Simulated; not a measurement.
# The 1T-PtTe2 bilayer (AA) between two gates, part 2 of 3

How do the bands of the 1T-PtTe2 bilayer (AA) follow a displacement field between two gates?

Plane-wave DFT, PBE-D3(BJ), built-in PAW.

So far. Step 2 (Relaxing the slab): The lattice constant a goes from 4.020 to 4.009 Å.

### 3. Gated layer, displacement field 0, start network

The slab is cut off from its images along the normal. Two sheets of opposite charge stand for the gates, so the stack stays neutral in a displacement field; barriers ahead of the sheets keep electrons from leaking to them. The uncharged case sets the zero.

The cell differs from the one that the last finished run ended in (c 47.397 → 46.175 Å).

input.yaml reads:

```yaml
crystal:
  lattice:
    - [4.0091513639, 0.0, 0.0]
    - [-2.004575682, 3.4720269288, 0.0]
    - [0.0, 0.0, 46.1754500283]
  atoms:
    - { symbol: Te, position: [0.6666666667, 0.3333333333, 0.4136397152] }
    - { symbol: Pt, position: [0.0, 0.0, 0.4442262737] }
    - { symbol: Te, position: [0.3333333333, 0.6666666667, 0.4736417183] }
    - { symbol: Te, position: [0.6666666667, 0.3333333333, 0.5263582817] }
    - { symbol: Pt, position: [0.0, 0.0, 0.5557737263] }
    - { symbol: Te, position: [0.3333333333, 0.6666666667, 0.5863602848] }
  periodic: [true, true, false]
  symmetry: { detect: true }
kpoints:
  mp_grid: { grid: [24, 24, 1] }
  band_path:
    path: [[0, 0, 0], [0.5, 0, 0], [0.33333333, 0.33333333, 0], [0, 0, 0]]
    npoints: 16
hamiltonian:
  xc: pbe
  dispersion: d3bj
scf:
  occupations: { method: fermi_dirac, width: 0.02585 }
  convergence: { dr2_threshold: 1.0e-10 }
output:
  forces: true
  eigenvalues: true
  dos: { projected: true, e_range: [-3, 3], de: 0.01 }
  write_potential: true
  write_density: true
  volumetric_format: npy
  elf: true
external_charges:
  - { charge: 0, barrier: 10, axis: 3, height: 30.575, sigma: 0.25 }
  - { charge: 0, barrier: 10, axis: 3, height: 15.6, sigma: 0.25 }
```

Launch:

```console
> dft run input.yaml --threads 4 --pin off --max-ram 16384MiB --backend cpu --events-out ev --progress --plain --runs-dir out
```

Numbers of over 12 decimals in the logs are rounded to 6 here.

Log:

```text
[...]
Crystal: 6 atoms, lattice volume = 642.757 Å³
Basis set: ecut = 420 eV, 12635 PW (Γ), exchange–correlation on 54×54×640 points (8 copies of the dense FFT grid, shifted against one another)
Bands: 60, of which v1, the nominal top of the filled ones, is band 50 counted from 1 (49 counted from 0)
Symmetry: 6 space group operations
k-points: 61 of 576 (time reversal used)
[...]
SCF iter   1: F=—  HF=-52970.699680 eV  |F-HF|=—  |Δ(HF+E_count)|=         —  Δρ=1.76e-3  dr2=2.56e-2  ethr=1.77e-3  ⟨swp⟩=21.6  Hψ=29679  notcnv=0  defer=51
[...]
SCF iter  10: F=-52970.696629 eV  HF=-52970.696629 eV  |F-HF|=2.33e-10  |Δ(HF+E_count)|=   7.36e-9  Δρ=7.63e-8  dr2=5.93e-11  ethr=1.00e-12  ⟨swp⟩=27.3  Hψ=32393  notcnv=0
SCF 1 converged in 10 iterations: F = -52970.696629 eV  dr2 = 5.93e-11
[...]
NSCF: frozen V_eff on 49 k-points
[...]
SCF converged after 10 iterations
Free energy (F): -52970.696629 eV
[...]
Internal energy: -52970.691600 eV  (E = F + TS)
E sigma→0 (E₀):  -52970.694114 eV
Entropy (-TS):   -0.005028 eV (-0.838 meV/atom)
Fermi energy:    -4.161430 eV
[...]
--- Forces (eV/Å), atoms and charges each counted from 1 ---
  atom   1  Te     0.00000000     0.00000000     0.01663203
  atom   2  Pt    -0.00000000     0.00000000     0.00843843
  atom   3  Te    -0.00000000    -0.00000000     0.00445784
  atom   4  Te     0.00000000     0.00000000    -0.00445779
  atom   5  Pt    -0.00000000     0.00000000    -0.00844089
  atom   6  Te    -0.00000000    -0.00000000    -0.01665172
  external charge   1     0.00000000     0.00000000     0.01844071
  external charge   2     0.00000000     0.00000000    -0.01841890
  max |Σ_I F_I| component, the external charges' with the atoms': 2.92e-7 eV/Å
--- Band table (eV; the first three rows and the last of 61) ---
  k-point 0: bands = [... 46 lower, -5.1507, -4.6972, -4.6972, -3.8620, -2.8340, -2.8340, -2.1855, -2.1855, ... 6 higher]
  k-point 1: bands = [... 46 lower, -5.1684, -4.7775, -4.7065, -3.7759, -2.9771, -2.8718, -2.3386, -2.2016, ... 6 higher]
  k-point 2: bands = [... 46 lower, -5.2239, -4.9794, -4.7395, -3.7644, -3.1401, -2.9671, -2.7020, -2.2461, ... 6 higher]
  k-point 60: bands = [... 46 lower, -6.7480, -6.7480, -6.1857, -6.1857, -4.1329, -4.1329, -2.6545, -2.6545, ... 6 higher]
```

The job ended after 2.2 min (4 threads of Arm Neoverse V1, shared host; peak memory 2.4 GiB).

Numbers from this step:

```
energy at zero smearing                                                             : -52970.6941 eV
potential beyond the upper barrier and gate, less the barrier, from the Fermi level : 4.161 eV
```

Running mean over a fixed 2.7 Å (it still follows the layers) of the planar mean; beyond a gate it holds the 10 eV model barrier. Electron's electrostatic potential energy less the Fermi level against z:

| z (Å) | electron's electrostatic potential energy less the Fermi level (eV) |
| --- | --- |
| 4 | 14.2 |
| 5 | 14.2 |
| 6 | 14.2 |
| 7 | 14.2 |
| 8 | 14.2 |
| 9 | 14.2 |
| 10 | 14.2 |
| 11 | 14.2 |
| 12 | 14.2 |
| 13 | 14.2 |
| 14 | 14.1 |
| 15 | 11.3 |
| 16 | 7.65 |
| 17 | 3.59 |
| 18 | 1.39 |
| 19 | -2.73 |
| 20 | -6.52 |
| 21 | -6.61 |
| 22 | -3.44 |
| 23 | -1.09 |
| 24 | -2.81 |
| 25 | -6.38 |
| 26 | -6.69 |
| 27 | -3.67 |
| 28 | 0.951 |
| 29 | 2.98 |
| 30 | 6.98 |
| 31 | 10.7 |
| 32 | 13.9 |
| 33 | 14.2 |
| 34 | 14.2 |
| 35 | 14.2 |
| 36 | 14.2 |
| 37 | 14.2 |
| 38 | 14.2 |
| 39 | 14.2 |
| 40 | 14.2 |
| 41 | 14.2 |
| 42 | 14.2 |

The density of states has structure finer than the step of the table below, so its rows give means over 0.2 eV, whole bins alone (the curve runs from -3 to 1.99 eV). Peaks (eV: height): -2.91: 6.68, -2.13: 11.8, -1.56: 6.46, -1.47: 6.67, 0.16: 7.42, 0.83: 12.1, 1.68: 8.81.

Density of states against energy, zero at the Fermi level; means over each step:

| energy (eV) | density of states (states/eV a cell) |
| --- | --- |
| -2.8 | 5.37 |
| -2.6 | 4.79 |
| -2.4 | 4.87 |
| -2.2 | 5.81 |
| -2.0 | 4.68 |
| -1.8 | 4.01 |
| -1.6 | 4.82 |
| -1.4 | 5.21 |
| -1.2 | 3.26 |
| -1.0 | 2.76 |
| -0.8 | 2.27 |
| -0.6 | 2.29 |
| -0.4 | 0.488 |
| -0.2 | 0.299 |
| 0.0 | 2.00 |
| 0.2 | 4.91 |
| 0.4 | 3.29 |
| 0.6 | 3.89 |
| 0.8 | 5.03 |
| 1.0 | 2.65 |
| 1.2 | 4.69 |
| 1.4 | 4.51 |
| 1.6 | 4.68 |
| 1.8 | 4.46 |

Projected DOS per atom over height of the atomic layer and energy from the Fermi level. Layers: Te Pt Te Te Pt Te from below.

Values in states/eV, 22 rows by 6 columns, each cell a mean:
```
0.44 0.28 0.56 0.56 0.28 0.44
0.83 0.53 1.21 1.21 0.53 0.83
0.66 0.46 0.91 0.91 0.46 0.66
0.74 0.52 0.92 0.92 0.52 0.74
0.44 0.29 0.46 0.46 0.29 0.44
1.07 0.68 0.79 0.79 0.68 1.07
0.66 0.48 0.48 0.48 0.48 0.66
0.94 0.62 0.57 0.57 0.62 0.94
0.72 0.51 0.40 0.40 0.51 0.72
0.08 0.03 0.04 0.04 0.03 0.08
0.13 0.04 0.07 0.07 0.04 0.13
0.61 0.10 0.41 0.41 0.10 0.61
0.58 0.12 0.40 0.40 0.12 0.58
0.70 0.19 0.55 0.55 0.19 0.70
0.92 0.32 0.78 0.78 0.32 0.92
1.14 0.47 0.94 0.94 0.47 1.14
0.81 0.53 0.67 0.67 0.53 0.81
0.86 0.68 0.68 0.68 0.68 0.86
1.13 0.84 0.80 0.80 0.84 1.13
0.84 0.90 0.69 0.69 0.90 0.84
0.70 1.00 0.65 0.65 1.00 0.70
0.80 1.19 0.76 0.76 1.19 0.80
```
Columns: height of the atomic layer (Å) from 19.1 to 27.1 (not evenly spaced); rows upwards: energy from the Fermi level (eV) from -2.98 to 1.97.

Electronic bands along the path, in eV, zero at the Fermi level:

| point | band 47 | band 48 | band 49 | band 50 | band 51 | band 52 | band 53 | band 54 |
| --- | --- | --- | --- | --- | --- | --- | --- | --- |
| Γ | -0.99 | -0.54 | -0.54 | 0.30 | 1.33 | 1.33 | 1.98 | 1.98 |
| halfway | -1.67 | -1.55 | -1.17 | -0.58 | -0.02 | 0.86 | 1.32 | 1.80 |
| M | -3.09 | -2.75 | -2.47 | -1.48 | 0.58 | 0.86 | 1.48 | 1.97 |
| halfway | -2.81 | -2.44 | -2.08 | -1.63 | 0.38 | 0.62 | 0.88 | 1.80 |
| K | -2.59 | -2.59 | -2.02 | -2.02 | 0.03 | 0.03 | 1.51 | 1.51 |
| halfway | -1.70 | -1.62 | -1.42 | -0.77 | 0.40 | 0.66 | 0.72 | 1.79 |
| Γ | -0.99 | -0.54 | -0.54 | 0.30 | 1.33 | 1.33 | 1.98 | 1.98 |

Electrostatic potential energy in the ca plane at fractional y = 0.000, with atoms of Pt within 0.2 Å of it. With pseudopotentials it is smooth inside the atoms' cores, unlike the true potential.

Values in eV, 6 rows by 16 columns, each cell a mean:
```
 10  10  10   8   1   0  -1  -6 -55 -36  -2  -1  -4 -48 -45  -3
 10  10  10   9   1   0  -2  -5 -12  -9  -4  -2  -4 -11 -10  -4
 10  10  10   9   1   0  -4  -9  -4  -6  -8  -4  -9  -5  -5  -9
 10  10  10   9   1   0  -3  -8  -4  -6  -7  -4  -8  -5  -5  -8
 10  10  10   9   1   0  -1  -4 -23 -14  -3  -2  -4 -20 -18  -3
 10  10  10   8   1   0   0  -7 -62 -42  -2  -1  -4 -54 -52  -3
```
Columns run along c (16.0 Å, from fractional 0.26 to 0.60 of the cell; values clipped at the 3rd and 97th percentile), rows up along a (4.0 Å). Atoms in or near the plane, at fractional coordinates: Pt at (0.44, 0.00), Pt at (0.56, 0.00).

ELF in the ca plane at fractional y = 0.000, with atoms of Pt within 0.2 Å of it. It is the smooth field of the valence electrons, not physical close to the nuclei.

Ten even steps from '0' (0.00) to '9' (0.68), each cell a mean:
```
00000000000000000012358999643100023579997431
00000000000000000123445786443200124457874432
00000000000000012345654454555321245544544565
00000000000000135788775434677632467764346778
00000000000001258998775334677754677764246778
00000000000001358998765324677754677653246778
00000000000000247898775334677643577764346778
00000000000000023567765444566522356654445676
00000000000000001234444665444210134445654443
00000000000000000012346998543100023468986432
00000000000000000002359999743100023589998531
```
Columns run along c (16.0 Å, from fractional 0.26 to 0.60 of the cell), rows up along a (4.0 Å). Atoms in or near the plane, at fractional coordinates: Pt at (0.44, 0.00), Pt at (0.56, 0.00).

Valence density in the ca plane at fractional y = 0.000, with atoms of Pt within 0.2 Å of it. It is the smooth field of the valence electrons, not physical close to the nuclei.

Ten steps, logarithmic in the rise over the least value, from '0' (0 e/Å³) to '9' (11 e/Å³), each cell a mean:
```
00000000000000000001247998631000012479986310
00000000000000000001235776421100011357774211
00000000000000000011223444321111112234443221
00000000000000000112222222222211122222222222
00000000000000000122222212222221222222122222
00000000000000000122222112222221222222122222
00000000000000000112222222222211122222222222
00000000000000000011223333222111112223332221
00000000000000000001234665321100012245654211
00000000000000000001236897521000012368985311
00000000000000000001248999631000012479997310
```
Columns run along c (16.0 Å, from fractional 0.26 to 0.60 of the cell), rows up along a (4.0 Å). Atoms in or near the plane, at fractional coordinates: Pt at (0.44, 0.00), Pt at (0.56, 0.00).

There is no gap.

### 4. Gated layer, displacement field 0.905 V/nm

Changes to input.yaml since step 3:

```diff
@@ -28,3 +28,2 @@
   eigenvalues: true
-  dos: { projected: true, e_range: [-3, 3], de: 0.01 }
   write_potential: true
@@ -32,5 +31,6 @@
   volumetric_format: npy
-  elf: true
 external_charges:
   - { charge: 0, barrier: 10, axis: 3, height: 30.575, sigma: 0.25 }
+  - { charge: -0.00696, axis: 3, height: 32.075, sigma: 0.5 }
   - { charge: 0, barrier: 10, axis: 3, height: 15.6, sigma: 0.25 }
+  - { charge: 0.00696, axis: 3, height: 14.1, sigma: 0.5 }
```

Log:

```text
[...]
Crystal: 6 atoms, lattice volume = 642.757 Å³
Basis set: ecut = 420 eV, 12635 PW (Γ), exchange–correlation on 54×54×640 points (8 copies of the dense FFT grid, shifted against one another)
Bands: 60, of which v1, the nominal top of the filled ones, is band 50 counted from 1 (49 counted from 0)
Symmetry: 6 space group operations
k-points: 61 of 576 (time reversal used)
[...]
SCF iter   1: F=—  HF=-52971.501474 eV  |F-HF|=—  |Δ(HF+E_count)|=         —  Δρ=2.75e-2  dr2=4.31e0  ethr=3.10e-3  ⟨swp⟩=21.5  Hψ=27828  notcnv=0  defer=4
[...]
SCF iter  12: F=-52970.694454 eV  HF=-52970.694454 eV  |F-HF|=3.13e-9  |Δ(HF+E_count)|=   2.28e-9  Δρ=4.92e-8  dr2=4.91e-11  ethr=1.00e-12  ⟨swp⟩=26.2  Hψ=34668  notcnv=0
SCF 1 converged in 12 iterations: F = -52970.694454 eV  dr2 = 4.91e-11
[...]
SCF converged after 12 iterations
Free energy (F): -52970.694454 eV
[...]
Internal energy: -52970.689427 eV  (E = F + TS)
E sigma→0 (E₀):  -52970.691941 eV
Entropy (-TS):   -0.005027 eV (-0.838 meV/atom)
Fermi energy:    -4.162039 eV
[...]
--- Forces (eV/Å), atoms and charges each counted from 1 ---
  atom   1  Te     0.00000000     0.00000000     0.01589055
  atom   2  Pt    -0.00000000     0.00000000     0.00683388
  atom   3  Te    -0.00000000     0.00000000     0.00752706
  atom   4  Te    -0.00000000     0.00000000    -0.00145609
  atom   5  Pt    -0.00000000    -0.00000000    -0.01003830
  atom   6  Te     0.00000000    -0.00000000    -0.01679574
  external charge   1     0.00000000     0.00000000     0.01747824
  external charge   2     0.00000000     0.00000000    -0.00031531
  external charge   3     0.00000000     0.00000000    -0.01943845
  external charge   4     0.00000000     0.00000000     0.00031433
  max |Σ_I F_I| component, the external charges' with the atoms': 1.66e-7 eV/Å
--- Band table (eV; the first three rows and the last of 61) ---
  k-point 0: bands = [... 46 lower, -5.1513, -4.6977, -4.6977, -3.8626, -2.8345, -2.8345, -2.1860, -2.1860, ... 6 higher]
  k-point 1: bands = [... 46 lower, -5.1690, -4.7780, -4.7071, -3.7765, -2.9777, -2.8724, -2.3391, -2.2021, ... 6 higher]
  k-point 2: bands = [... 46 lower, -5.2245, -4.9798, -4.7400, -3.7650, -3.1407, -2.9677, -2.7025, -2.2466, ... 6 higher]
  k-point 60: bands = [... 46 lower, -6.7486, -6.7486, -6.1910, -6.1815, -4.1379, -4.1291, -2.6568, -2.6533, ... 6 higher]
```

Wall time 2.3 min (4 threads); peak memory 2.1 GiB.

Numbers from this step:

* energy at zero smearing: -52970.6919 eV
* potential beyond the upper barrier and gate, less the barrier, from the Fermi level: 4.5 eV

The electronic bands at the labelled points (eV, zero at the Fermi level):

| point | band 47 | band 48 | band 49 | band 50 | band 51 | band 52 | band 53 | band 54 |
| --- | --- | --- | --- | --- | --- | --- | --- | --- |
| Γ | -0.99 | -0.54 | -0.54 | 0.30 | 1.33 | 1.33 | 1.98 | 1.98 |
| halfway | -1.67 | -1.55 | -1.17 | -0.58 | -0.02 | 0.86 | 1.32 | 1.80 |
| M | -3.09 | -2.75 | -2.47 | -1.48 | 0.58 | 0.86 | 1.48 | 1.98 |
| halfway | -2.81 | -2.44 | -2.08 | -1.63 | 0.38 | 0.62 | 0.88 | 1.80 |
| K | -2.59 | -2.59 | -2.03 | -2.02 | 0.02 | 0.03 | 1.51 | 1.51 |
| halfway | -1.70 | -1.62 | -1.42 | -0.77 | 0.40 | 0.66 | 0.72 | 1.79 |
| Γ | -0.99 | -0.54 | -0.54 | 0.30 | 1.33 | 1.33 | 1.98 | 1.98 |

There is no gap.

Of the bands kept, 2 cross the Fermi level on this path.

### 5. Gated layer, displacement field 1.81 V/nm

Changes to input.yaml since step 4:

```diff
@@ -33,4 +33,4 @@
   - { charge: 0, barrier: 10, axis: 3, height: 30.575, sigma: 0.25 }
-  - { charge: -0.00696, axis: 3, height: 32.075, sigma: 0.5 }
+  - { charge: -0.01392, axis: 3, height: 32.075, sigma: 0.5 }
   - { charge: 0, barrier: 10, axis: 3, height: 15.6, sigma: 0.25 }
-  - { charge: 0.00696, axis: 3, height: 14.1, sigma: 0.5 }
+  - { charge: 0.01392, axis: 3, height: 14.1, sigma: 0.5 }
```

Log:

```text
[...]
Crystal: 6 atoms, lattice volume = 642.757 Å³
Basis set: ecut = 420 eV, 12635 PW (Γ), exchange–correlation on 54×54×640 points (8 copies of the dense FFT grid, shifted against one another)
Bands: 60, of which v1, the nominal top of the filled ones, is band 50 counted from 1 (49 counted from 0)
Symmetry: 6 space group operations
k-points: 61 of 576 (time reversal used)
[...]
--- Band table (eV; the first three rows and the last of 61) ---
  k-point 0: bands = [... 46 lower, -5.1531, -4.6993, -4.6993, -3.8643, -2.8363, -2.8363, -2.1875, -2.1875, ... 6 higher]
  k-point 1: bands = [... 46 lower, -5.1708, -4.7796, -4.7086, -3.7782, -2.9795, -2.8742, -2.3407, -2.2036, ... 6 higher]
  k-point 2: bands = [... 46 lower, -5.2264, -4.9811, -4.7416, -3.7667, -3.1426, -2.9694, -2.7041, -2.2482, ... 6 higher]
  k-point 60: bands = [... 46 lower, -6.7504, -6.7504, -6.1973, -6.1783, -4.1440, -4.1264, -2.6603, -2.6532, ... 6 higher]
[key lines of the parts left out:]
SCF converged after 12 iterations
Free energy (F): -52970.687930 eV
Fermi energy:    -4.163887 eV
```

Wall time 2.4 min (4 threads); peak memory 2.1 GiB.

There is no gap.

### 6. Gated layer, displacement field 2.71 V/nm

Changes to input.yaml since step 5:

```diff
@@ -33,4 +33,4 @@
   - { charge: 0, barrier: 10, axis: 3, height: 30.575, sigma: 0.25 }
-  - { charge: -0.01392, axis: 3, height: 32.075, sigma: 0.5 }
+  - { charge: -0.02088, axis: 3, height: 32.075, sigma: 0.5 }
   - { charge: 0, barrier: 10, axis: 3, height: 15.6, sigma: 0.25 }
-  - { charge: 0.01392, axis: 3, height: 14.1, sigma: 0.5 }
+  - { charge: 0.02088, axis: 3, height: 14.1, sigma: 0.5 }
```

Log:

```text
[...]
Crystal: 6 atoms, lattice volume = 642.757 Å³
Basis set: ecut = 420 eV, 12635 PW (Γ), exchange–correlation on 54×54×640 points (8 copies of the dense FFT grid, shifted against one another)
Bands: 60, of which v1, the nominal top of the filled ones, is band 50 counted from 1 (49 counted from 0)
Symmetry: 6 space group operations
k-points: 61 of 576 (time reversal used)
[...]
--- Band table (eV; the first three rows and the last of 61) ---
  k-point 0: bands = [... 46 lower, -5.1562, -4.7019, -4.7019, -3.8673, -2.8393, -2.8393, -2.1901, -2.1901, ... 6 higher]
  k-point 1: bands = [... 46 lower, -5.1739, -4.7821, -4.7112, -3.7812, -2.9825, -2.8771, -2.3433, -2.2062, ... 6 higher]
  k-point 2: bands = [... 46 lower, -5.2294, -4.9832, -4.7442, -3.7696, -3.1457, -2.9724, -2.7066, -2.2508, ... 6 higher]
  k-point 60: bands = [... 46 lower, -6.7534, -6.7534, -6.2046, -6.1762, -4.1514, -4.1250, -2.6648, -2.6541, ... 6 higher]
[key lines of the parts left out:]
SCF converged after 13 iterations
Free energy (F): -52970.677058 eV
Fermi energy:    -4.166976 eV
```

It took 2.4 min on 4 threads; peak memory 2.1 GiB; 9.4 min of CPU time.

Electronic bands along the path, in eV, zero at the Fermi level:

| point | band 47 | band 48 | band 49 | band 50 | band 51 | band 52 | band 53 | band 54 |
| --- | --- | --- | --- | --- | --- | --- | --- | --- |
| Γ | -0.99 | -0.53 | -0.53 | 0.30 | 1.33 | 1.33 | 1.98 | 1.98 |
| halfway | -1.67 | -1.55 | -1.16 | -0.58 | -0.01 | 0.86 | 1.32 | 1.80 |
| M | -3.09 | -2.75 | -2.47 | -1.48 | 0.58 | 0.86 | 1.48 | 1.98 |
| halfway | -2.81 | -2.44 | -2.08 | -1.63 | 0.38 | 0.61 | 0.88 | 1.80 |
| K | -2.59 | -2.59 | -2.04 | -2.01 | 0.02 | 0.04 | 1.50 | 1.51 |
| halfway | -1.70 | -1.62 | -1.42 | -0.76 | 0.40 | 0.65 | 0.73 | 1.79 |
| Γ | -0.99 | -0.53 | -0.53 | 0.30 | 1.33 | 1.33 | 1.98 | 1.98 |

There is no gap.

Of the bands kept, 2 cross the Fermi level on this path.

### 7. Gated layer, displacement field 3.62 V/nm

Changes to input.yaml since step 6:

```diff
@@ -28,2 +28,3 @@
   eigenvalues: true
+  dos: { projected: true, e_range: [-3, 3], de: 0.01 }
   write_potential: true
@@ -31,6 +32,7 @@
   volumetric_format: npy
+  elf: true
 external_charges:
   - { charge: 0, barrier: 10, axis: 3, height: 30.575, sigma: 0.25 }
-  - { charge: -0.02088, axis: 3, height: 32.075, sigma: 0.5 }
+  - { charge: -0.02784, axis: 3, height: 32.075, sigma: 0.5 }
   - { charge: 0, barrier: 10, axis: 3, height: 15.6, sigma: 0.25 }
-  - { charge: 0.02088, axis: 3, height: 14.1, sigma: 0.5 }
+  - { charge: 0.02784, axis: 3, height: 14.1, sigma: 0.5 }
```

Log:

```text
[...]
Crystal: 6 atoms, lattice volume = 642.757 Å³
Basis set: ecut = 420 eV, 12635 PW (Γ), exchange–correlation on 54×54×640 points (8 copies of the dense FFT grid, shifted against one another)
Bands: 60, of which v1, the nominal top of the filled ones, is band 50 counted from 1 (49 counted from 0)
Symmetry: 6 space group operations
k-points: 61 of 576 (time reversal used)
[...]
--- Band table (eV; the first three rows and the last of 61) ---
  k-point 0: bands = [... 46 lower, -5.1605, -4.7056, -4.7056, -3.8714, -2.8435, -2.8435, -2.1937, -2.1937, ... 6 higher]
  k-point 1: bands = [... 46 lower, -5.1782, -4.7856, -4.7149, -3.7853, -2.9867, -2.8813, -2.3469, -2.2099, ... 6 higher]
  k-point 2: bands = [... 46 lower, -5.2337, -4.9862, -4.7479, -3.7736, -3.1500, -2.9766, -2.7102, -2.2545, ... 6 higher]
  k-point 60: bands = [... 46 lower, -6.7577, -6.7576, -6.2130, -6.1751, -4.1599, -4.1247, -2.6704, -2.6562, ... 6 higher]
[key lines of the parts left out:]
SCF converged after 13 iterations
Free energy (F): -52970.661838 eV
Fermi energy:    -4.171316 eV
```

Elapsed: 2.4 min, on 4 threads; peak memory 2.4 GiB.

Running mean over a fixed 2.7 Å (it still follows the layers) of the planar mean; beyond a gate it holds the 10 eV model barrier. Table of electron's electrostatic potential energy less the Fermi level by z:

| z (Å) | electron's electrostatic potential energy less the Fermi level (eV) |
| --- | --- |
| 4 | 12.8 |
| 5 | 12.8 |
| 6 | 12.8 |
| 7 | 12.8 |
| 8 | 12.8 |
| 9 | 12.8 |
| 10 | 12.8 |
| 11 | 12.8 |
| 12 | 12.8 |
| 13 | 12.8 |
| 14 | 12.9 |
| 15 | 10.4 |
| 16 | 6.99 |
| 17 | 3.24 |
| 18 | 1.25 |
| 19 | -2.77 |
| 20 | -6.53 |
| 21 | -6.63 |
| 22 | -3.45 |
| 23 | -1.09 |
| 24 | -2.80 |
| 25 | -6.37 |
| 26 | -6.67 |
| 27 | -3.64 |
| 28 | 1.07 |
| 29 | 3.29 |
| 30 | 7.60 |
| 31 | 11.7 |
| 32 | 15.1 |
| 33 | 15.5 |
| 34 | 15.5 |
| 35 | 15.5 |
| 36 | 15.5 |
| 37 | 15.5 |
| 38 | 15.5 |
| 39 | 15.5 |
| 40 | 15.5 |
| 41 | 15.5 |
| 42 | 15.5 |

There is no gap.

[end of part 2 of 3]

[Logs are printed without paths, hosts, clocks, repeated set-up lines and the standing remarks that a program may print on its own settings, such as how far it seeks lower states.]

[Hosts, paths, dates, database ids (printed as entryN), source tags and the programs' standing remarks are cut or masked in the printed files.]

[Maps of the electrostatic potential energy from the program leave out the sawtooth potential of an applied field or a dipole correction, so their vacuum need not be flat; planar profiles and work functions include it.]

[The density of states shown here was stored with 400 of the rows of the run's finer table, so its peaks can read low, often by over a quarter, or be missed, and its means over a window can be off by a tenth or more.]
